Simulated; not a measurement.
# Lattice dynamics of Mo2NO2 monolayer, part 2 of 3

Wanted: phonon frequencies of Mo2NO2 monolayer and what follows from them.

DFT PBEsol, scalar-relativistic, plane waves, PAW.

So far. Step 4 (Tight relaxation): The largest force component left is 0.0079 meV/Å, within the tolerances set.

## Step 5: Zone-centre response

The zone centre comes first: it holds the modes that light can see, as far as symmetry allows. No field response is asked, since the mesh shows no gap.

Contents of input.yaml:

```yaml
crystal:
  lattice:
    - [3.1277744148, 0.0, 0.0]
    - [-1.5638872074, 2.7087321005, 0.0]
    - [0.0, 0.0, 32.6]
  atoms:
    - { symbol: "N", position: [0.0, 0.0, 0.3067484663] }
    - { symbol: Mo, position: [0.3333333333, 0.6666666667, 0.3385189322] }
    - { symbol: Mo, position: [0.6666666667, 0.3333333333, 0.2749780003] }
    - { symbol: O, position: [0.6666666667, 0.3333333333, 0.370008073] }
    - { symbol: O, position: [0.3333333333, 0.6666666667, 0.2434888595] }
  periodic: [true, true, false]
kpoints:
  mp_grid: { grid: [18, 18, 1] }
hamiltonian:
  xc: pbesol
scf:
  occupations: { method: methfessel_paxton, width: 0.15 }
output:
  eigenvalues: true
phonons:
  method: dfpt
```

Launch:

```
$ dft run input.yaml --threads 8 --pin off --max-ram 14336MiB --backend cpu --events-out ev --progress --plain --runs-dir out
```

Numbers of over 12 decimals in the logs are rounded to 6 here.

The program printed:

```text
Warning: crystal.symmetry: narrowed to the stabiliser of the run's FFT grids — unitary ops 12 → 6. A phonons.method: dfpt run fills in the rows of the dynamical matrix that it does not solve by its symmetry operations, which is exact only for operations that map its FFT grids onto themselves: filled in by any other, the frequencies could depend on the order in which like atoms are typed, or, by more than the grids' own error, on where the crystal sits among the grids' points. Excluded: 6 operations. The run can therefore solve more perturbations, solve them on more k-points, or both, and cost more. [rest of the remark cut]
[...]
Crystal: 5 atoms, lattice volume = 276.197 Å³
Basis set: ecut = 420 eV, 5353 PW (Γ), exchange–correlation on 48×48×450 points (8 copies of the dense FFT grid, shifted against one another)
Bands: 28, of which v1, the nominal top of the filled ones, is band 23 counted from 1 (22 counted from 0)
Symmetry: 12 space group operations
k-points: 91 of 324 (irreducible under 2 space group operations, time reversal used)
[...]
SCF iter   1: F=—  HF=-11295.773987 eV  |F-HF|=—  |Δ(HF+E_count)|=         —  Δρ=6.14e-3  dr2=8.25e-2  ethr=1.77e-3  ⟨swp⟩=13.4  Hψ=20271  notcnv=0
[...]
SCF iter   9: F=-11295.760748 eV  HF=-11295.760748 eV  |F-HF|=1.02e-9  |Δ(HF+E_count)|=   2.04e-8  S|Δr|=    0.00e0  Δρ=7.88e-8  dr2=9.72e-12  ethr=1.00e-12  ⟨swp⟩=20.3  Hψ=26485  notcnv=0
SCF 1 converged in 9 iterations: F = -11295.760748 eV  dr2 = 9.72e-12
[...]
DFPT response loops at Γ: preconditioner auto → none (partly filled bands, converged f_vac=0.788); β = 0.50; Broyden in place of MSR1
SCF converged after 9 iterations
[...]
Free energy (F): -11295.760748 eV
[...]
Internal energy: -11295.760730 eV  (E = F + TS)
E sigma→0 (E₀):  -11295.760744 eV
Entropy (-TS):   -0.000018 eV (-0.004 meV/atom)
Fermi energy:    -6.084558 eV
[...]
--- Band table (eV; the first three rows and the last of 91) ---
  k-point 0: bands = [... 19 lower, -9.1651, -8.6640, -8.6640, -6.4095, -5.3289, -5.3289, -4.4290, -3.4623, ... 1 higher]
  k-point 1: bands = [... 19 lower, -9.0836, -8.3593, -8.3405, -6.5170, -5.3046, -5.2049, -4.4154, -3.5227, ... 1 higher]
  k-point 2: bands = [... 19 lower, -8.9592, -8.0547, -7.8817, -6.6356, -5.2128, -4.9848, -4.3774, -3.6210, ... 1 higher]
  k-point 90: bands = [... 19 lower, -9.6520, -7.5011, -6.7971, -6.1201, -4.8561, -4.2608, -4.0552, -3.2381, ... 1 higher]
--- Phonons (Γ-DFPT): 10 representative perturbations + reference, on 91 of 324 k-points (Σ response iterations 62) ---
  ASR residual: 5.528e-5 → 0.000e0 eV/Å²; symmetrization residual: 1.110e-5 eV/Å²
  The last average, over the group as it would stand without the narrowing to the FFT grids, took up to 1.879e-6 eV/Å² of the zone centre's force constants
  ASR residual per site (eV/Å²): 2.72e-5 5.36e-5 5.53e-5 1.48e-5 1.24e-5
  Γ frequencies (cm⁻¹): 0.00 0.00 0.00 148.36 148.36 285.79 360.97 360.97 393.45 393.45 479.82 537.34 542.65 685.23 685.23
  non-analytic LO–TO correction: not included (Born effective charges unavailable; polar crystals: no LO–TO splitting at Γ)
```

It took 2.6 min on 8 threads of Arm Neoverse V2, shared host; peak memory 2.5 GiB.

Reading the cycles: dr2 is the Hartree energy of the density residual (eV), the measure of convergence; HF is the Harris–Foulkes estimate of the energy, which meets the free energy F at convergence.

This run has no spin polarisation, although Mo can carry a moment.

This step gave:

```yaml
sum_rule_residual_before_enforcement: 5.53e-5 eV/Å²
point_group: -3m
highest_optical_mode_at_the_zone_centre_no_lo_to_term: 685.2 cm⁻¹
lowest_optical_zone_centre_mode: 148.4 cm⁻¹
```

Patterns of degenerate modes are one choice out of their space. The modes at Γ (shares of kinetic energy by element, %):

```
mode  frequency (cm⁻¹)  symmetry  N %  Mo %  O %
   1               0.0  acoustic    6    81   13
   2               0.0  acoustic    6    81   13
   3               0.0  acoustic    6    81   13
   4             148.4        Eg    0    93    7
   5             148.4        Eg    0    93    7
   6             285.8       A1g    0    83   17
   7             361.0        Eu    1    16   84
   8             361.0        Eu    1    16   84
   9             393.4        Eg    0     7   93
  10             393.4        Eg    0     7   93
  11             479.8       A2u   67    15   17
  12             537.3       A2u   27     4   69
  13             542.6       A1g    0    17   83
  14             685.2        Eu   94     4    3
  15             685.2        Eu   94     4    3
```

Displacements in mode 4 (148.4 cm⁻¹), the largest set to 1:
```
N1   0.00  0.00  0.00
Mo2  1.00 -0.10  0.00
Mo3 -1.00  0.10  0.00
O4   0.68 -0.07  0.00
O5  -0.68  0.07  0.00
```

Displacements in mode 10 (393.4 cm⁻¹), the largest set to 1:
```
N1   0.00  0.00  0.00
Mo2 -0.11  0.00  0.00
Mo3  0.11  0.00  0.00
O4   1.00  0.00  0.00
O5  -1.00  0.00  0.00
```

Before it was imposed, the acoustic sum rule was missed by 5.5e-5 eV/Å². Small misses are needed for a sound result but don't prove that mesh and cutoff are converged. The lowest optical mode is real, 148 cm⁻¹.

## Step 6: The dispersion

Stability and thermal properties need the whole zone. Linear response on a 3×3×1 q mesh gives force constants as far as a supercell of that size would.

input.yaml, as its differences from that of step 5:

```diff
@@ -22 +22,10 @@
   method: dfpt
+  qmesh: [3, 3, 1]
+  temperatures: { t_max: 1000, t_step: 50 }
+  qpath:
+    path:
+      - [0.0, 0.0, 0.0]
+      - [0.5, 0.0, 0.0]
+      - [0.33333333, 0.33333333, 0.0]
+      - [0.0, 0.0, 0.0]
+    npoints: 10
```

The program printed:

```text
[...]
Crystal: 5 atoms, lattice volume = 276.197 Å³
Basis set: ecut = 420 eV, 5353 PW (Γ), exchange–correlation on 48×48×450 points (8 copies of the dense FFT grid, shifted against one another)
Bands: 28, of which v1, the nominal top of the filled ones, is band 23 counted from 1 (22 counted from 0)
Symmetry: 12 space group operations
k-points: 37 of 324 (irreducible under 6 space group operations, time reversal used)
[...]
SCF iter   1: F=—  HF=-11295.773969 eV  |F-HF|=—  |Δ(HF+E_count)|=         —  Δρ=6.13e-3  dr2=8.22e-2  ethr=1.77e-3  ⟨swp⟩=13.6  Hψ=8292  notcnv=0
[...]
SCF iter   9: F=-11295.760748 eV  HF=-11295.760748 eV  |F-HF|=5.13e-10  |Δ(HF+E_count)|=   1.07e-8  S|Δr|=    0.00e0  Δρ=6.07e-8  dr2=6.58e-12  ethr=1.00e-12  ⟨swp⟩=22.2  Hψ=10167  notcnv=0
SCF 1 converged in 9 iterations: F = -11295.760748 eV  dr2 = 6.58e-12
[...]
phonons: the bands overlap, so this run is a metal and interpolates without the dipole-dipole term. If the crystal is really an insulator or semiconductor, its LO-TO splitting is missing
NSCF: frozen V_eff on 37 k-points
[...]
DFPT response loops at q = (0, 0, 0) (fractional): preconditioner auto → none (partly filled bands, converged f_vac=0.788); β = 0.50; Broyden in place of MSR1
[...]
SCF converged after 9 iterations
[...]
Free energy (F): -11295.760748 eV
[...]
Internal energy: -11295.760730 eV  (E = F + TS)
E sigma→0 (E₀):  -11295.760744 eV
Entropy (-TS):   -0.000018 eV (-0.004 meV/atom)
Fermi energy:    -6.084558 eV
[...]
--- Band table (eV; the first three rows and the last of 37) ---
  k-point 0: bands = [... 19 lower, -9.1651, -8.6640, -8.6640, -6.4095, -5.3289, -5.3289, -4.4290, -3.4623, ... 1 higher]
  k-point 1: bands = [... 19 lower, -9.0836, -8.3593, -8.3405, -6.5170, -5.3046, -5.2049, -4.4154, -3.5227, ... 1 higher]
  k-point 2: bands = [... 19 lower, -8.9592, -8.0547, -7.8817, -6.6356, -5.2128, -4.9848, -4.3774, -3.6210, ... 1 higher]
  k-point 36: bands = [... 19 lower, -10.2359, -6.9597, -6.9597, -6.8129, -4.4775, -4.4775, -3.8337, -2.1182, ... 1 higher]
--- Phonons (Γ-DFPT): 10 representative perturbations + reference (Σ response iterations 49) ---
  ASR residual: 4.810e-5 → 0.000e0 eV/Å²; symmetrization residual: 1.049e-5 eV/Å²
[...]
ASR residual per site (eV/Å²): 1.10e-5 4.43e-5 4.81e-5 1.29e-5 1.74e-5
[...]
--- Phonons (arbitrary-q DFPT): 3 irreducible q on the 3×3×1 mesh ---
  q = [0.0000, 0.0000, 0.0000] (star 1, of the zone-centre solve; hermiticity 7.25e-7, symmetrization 1.01e-14, taken by the last average 1.12e-7): -0.00 -0.00 -0.00 148.36 148.36 285.79 360.97 360.97 393.45 393.45 479.82 537.34 542.65 685.23 685.23
  q = [0.0000, 0.3333, 0.0000] (star 6, 15 solved perturbations on 171 of 324 k-point pairs; hermiticity 6.57e-7, symmetrization 6.21e-11, taken by the last average 1.85e-7): -129.64 -78.63 116.31 174.81 190.93 246.37 373.12 377.22 388.40 415.58 479.81 498.28 524.29 694.30 697.13
  q = [0.3333, 0.3333, 0.0000] (star 2, 10 solved perturbations in 1175 linear systems a pass and spin channel, the states on 171 of 324 k-point pairs; hermiticity 4.27e-7, symmetrization 1.93e-7, taken by the last average 2.01e-7): 48.54 55.47 55.47 176.56 176.56 320.61 376.39 376.39 386.18 409.58 474.18 474.18 514.49 708.76 708.76
  sum rule: each row above includes the acoustic sum rule's correction from the zone centre's row sums; it moved no ω² by more than (0.54 cm⁻¹)²
  mesh force constants: q→R imaginary residual 0.00e0; ASR residual 4.810e-5 → 0.000e0 eV/Å²; symmetrization residual 2.132e-14 eV/Å²
  interpolated dispersion: 31 rows × 15 modes
  density of states and harmonic sums: on the 24×24×1 q-mesh, interpolated from the force constants of a 3×3×1 supercell (no non-analytic term)
  largest difference from the sums on the solved wave vectors: F 5.09e-2 eV, S 7.02e-5 and C_V 2.08e-5 eV/K
  zero-point energy: 0.320906 eV/cell   skipped modes (ω ≤ 0): 115, of them read as no rigid motion or as one in doubt: 112 (1.885e0 modes/cell left out, lowest -147.61 cm⁻¹)   left out of the sums: 1.26e-1 of the cell's modes: C_V's classical limit lies that fraction below 3 k_B per atom; for a crystal, a wire or a layer, F and S can be off by more, and a phonons.interpolated_qmesh denser along its periods is the remedy for the sampling
```

Wall time 9.7 min (8 threads); peak memory 3.1 GiB.

This step gave:

- sum-rule residual before enforcement: 4.81e-5 eV/Å²
- lowest frequency on the path: -147.6 cm⁻¹
- highest frequency on the path or at a solved wavevector: 709.8 cm⁻¹
- lowest mode on the q mesh (acoustic modes at Γ apart): -129.6 cm⁻¹

Frequencies (cm⁻¹) solved at each irreducible wavevector; negative means imaginary. Frequencies by wavevector, by row:

```
q in reciprocal lattice units  star  mode 1  mode 2  mode 3  mode 4  mode 13  mode 14  mode 15
                        0 0 0     1       0       0       0   148.4    542.6    685.2    685.2
                   0 0.3333 0     6  -129.6   -78.6   116.3   174.8    524.3    694.3    697.1
              0.3333 0.3333 0     2    48.5    55.5    55.5   176.6    514.5    708.8    708.8
```

Interpolated from a 3×3×1 q mesh. The phonon branches at the labelled points (cm⁻¹):

```
  point  branch 1  branch 2  branch 3  branch 4  branch 12  branch 13  branch 14  branch 15
      Γ         0         0         0       148        537        543        685        685
halfway      -132       -55        87       166        504        528        694        696
      M      -109       -76       142       171        490        509        693        694
halfway      -109       -62       145       173        480        511        700        703
      K        48        56        56       177        474        514        709        709
halfway      -146       -27       119       120        494        527        695        700
      Γ         0         0         0       148        537        543        685        685
```

Tetrahedra on a 24×24×1 mesh, mean over bins of 10 cm-1. Interpolated from a 3×3×1 q mesh. The phonon density of states by wavenumber; read off at these points:

wavenumber (cm⁻¹), phonon density of states (1/cm⁻¹/cell) and a bar:
```
     -145      0.015 ###
     -115      0.021 #####
      -85      0.006 #
      -55      0.012 ###
      -25      0.008 ##
        5      0.004 #
       35      0.004 #
       65      0.003 #
       95      0.006 #
      125      0.019 ####
      155      0.017 ####
      185      0.043 ##########
      215      0.000 
      245      0.011 ##
      275      0.014 ###
      295      0.011 ##
      325      0.000 
      355      0.025 #####
      365      0.063 ##############
      385      0.094 #####################
      415      0.066 ###############
      445      0.000 
      475      0.070 ################
      505      0.016 ####
      535      0.012 ###
      565      0.000 
      595      0.000 
      625      0.000 
      655      0.000 
      685      0.013 ###
      695      0.136 ##############################
      715      0.002
```

The partial phonon density of states has structure finer than the step of the table below, so its rows give means over 50 cm⁻¹, whole bins alone (the curve runs from -158 to 741 cm⁻¹). Peaks (cm⁻¹: height): Mo -135.5: 0.0174, -73.3: 0.0136, 141.6: 0.0314, 175.5: 0.0423, 254.7: 0.0154, 362.1: 0.00677, 480.8: 0.0101; N 520.4: 0.0269, 695.7: 0.0882; O 390.4: 0.0905, 480.8: 0.0513.

Phonopy on the run's constants, 21x21x1 mesh, Gaussian sigma 6.4 cm-1. Interpolated from a 3×3×1 q mesh. Partial phonon density of states against wavenumber; means over each step; values in 1/cm⁻¹/cell:

```
wavenumber (cm⁻¹)       Mo        N        O
             -100  0.00923  0.00128  0.00128
              -50   0.0105  0.00191  0.00151
                0  0.00280   3.7e-4   4.1e-4
               50  0.00328   3.5e-4   4.4e-4
              100  0.00691   2.6e-4   7.4e-4
              150   0.0275   4.8e-4  0.00151
              200   0.0182   9.0e-5  0.00107
              250  0.00913   4.2e-5  0.00114
              300  0.00813   1.9e-5  0.00139
              350  0.00301  0.00118   0.0177
              400  0.00332   9.7e-4   0.0523
              450  0.00109   1.6e-4  0.00734
              500  0.00641   0.0114   0.0270
              550   7.7e-4  0.00431  0.00322
              600        0        0        0
              650   8.7e-6   2.0e-4   7.0e-6
              700  0.00207   0.0360  0.00171
```

Symmetry leaves 3 wavevectors to solve. The lowest mode among them, the acoustic zeros apart, lies at q = (0, 0.333, 0) and is imaginary, 129.6i cm⁻¹, so the energy falls along it. Between them the interpolated path dips to 148i cm⁻¹.

## Step 7: Isotope substitution, element Mo, natural mass 95.95 amu

An isotope changes the mass and not the force constants, so no new electronic calculation is needed; the shifts show which modes move this element.

(Part 2 of 3 ends here.)

[Logs are printed without paths, hosts, clocks, repeated set-up lines and the standing remarks that a program may print on its own settings, such as how far it seeks lower states.]

[Hosts, paths, dates, database ids (printed as entryN), source tags and the programs' standing remarks are cut or masked in the printed files.]
